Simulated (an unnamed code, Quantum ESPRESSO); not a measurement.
## TaC (rock salt): bulk modulus from a few volumes

How stiff is rock salt TaC under hydrostatic load? Each row scales the relaxed cell evenly and relaxes the atoms. The phase is followed to these pressures whether or not it stays the stable one.

Calculated with the unnamed code, PBEsol, PAW files of the set soft_1, cutoff 600 eV, Fermi–Dirac smearing 0.05 eV, k-mesh 17×17×17, no spin polarisation, no spin-orbit coupling.

Reference cell, relaxed at zero pressure with PBEsol (Fm-3m): a = 3.1394 Å, b = 3.1394 Å, c = 3.1394 Å, α = 60.00°, β = 60.00°, γ = 60.00°.

```
atom       x       y       z
  Ta  0.0000  0.0000  0.0000
   C  0.5000  0.5000  0.5000
```

| V (Å³/atom) | V/V0 | P (GPa) | E − E0 (meV/atom) |
| --- | --- | --- | --- |
| 10.2828 | 0.9400 | 24.259 | 47.1 |
| 10.5016 | 0.9600 | 15.316 | 20.2 |
| 10.7204 | 0.9800 | 7.261 | 4.9 |
| 11.1580 | 1.0200 | −6.548 | 4.5 |
| 11.5955 | 1.0600 | −17.764 | 38.3 |

V0 = 10.9392 Å³ an atom, where the residual pressure P0 is −0.001 GPa. **Question.** Fit the Birch–Murnaghan law and give the pressure and the energy at V = 11.3768 Å³ an atom, a row left out above.

With the Eulerian strain f = ½[(V0/V)^(2/3) − 1] and F = (P − P0)/[3f(1 + 2f)^(5/2)], the third-order law is the line F = B0 + (3/2) B0 (B′ − 4) f.

| f | F (GPa) |
| --- | --- |
| 0.02106 | 346.39 |
| 0.01380 | 345.76 |
| 0.00678 | 345.19 |
| −0.00656 | 343.94 |
| −0.01905 | 342.53 |

A straight line through the 5 rows: the means are 0.003206 for f and 344.76 for F, Σ(Δx)² = 0.001034 and ΣΔxΔy = 0.09887, so the slope is 0.09887/0.001034 = 95.577 and the intercept 344.76 − (95.577)(0.003206) = 344.46.

Hence B0 = 344.5 GPa and B′ = 4 + (95.6)/(1.5 × 344.5) = 4.18. For the withheld volume f = −0.01291, F = 343.22 GPa and P = −12.45 GPa. The run itself gives −12.45 GPa, so the estimate misses by 0.00 GPa, a rounding's worth.

Integrating the same law gives E − E0 = (9/2) B0 V0 f²[1 + (B′ − 4) f] + P0(V0 − V), with 1 GPa Å³ = 6.2415 meV: 17.6 meV an atom. The run itself gives 17.6 meV, so the estimate misses by 0.0 meV, a rounding's worth.

The same fit over all rows at other levels or in other programs gives B0 = 345 GPa with PBEsol (Quantum ESPRESSO, GBRV).

Measured cost of this study's runs, whether or not they are used above (PBEsol, TaC, 2 atoms, k-mesh 17×17×17), on shared hosts:

| program | run | cutoff | hardware | runs | wall time |
| --- | --- | --- | --- | --- | --- |
| unnamed code | cell relaxation | 600 eV | 4 threads of Arm Neoverse N1 | 1 | 9 s |
| unnamed code | relaxation of atoms | 600 eV | 4 threads of Arm Neoverse N1 | 7 | 1.9 to 3.5 s each |

[Logs are printed without paths, hosts, clocks, repeated set-up lines and the standing remarks that a program may print on its own settings, such as how far it seeks lower states.]

[This study's Quantum ESPRESSO runs used version 7.5.]
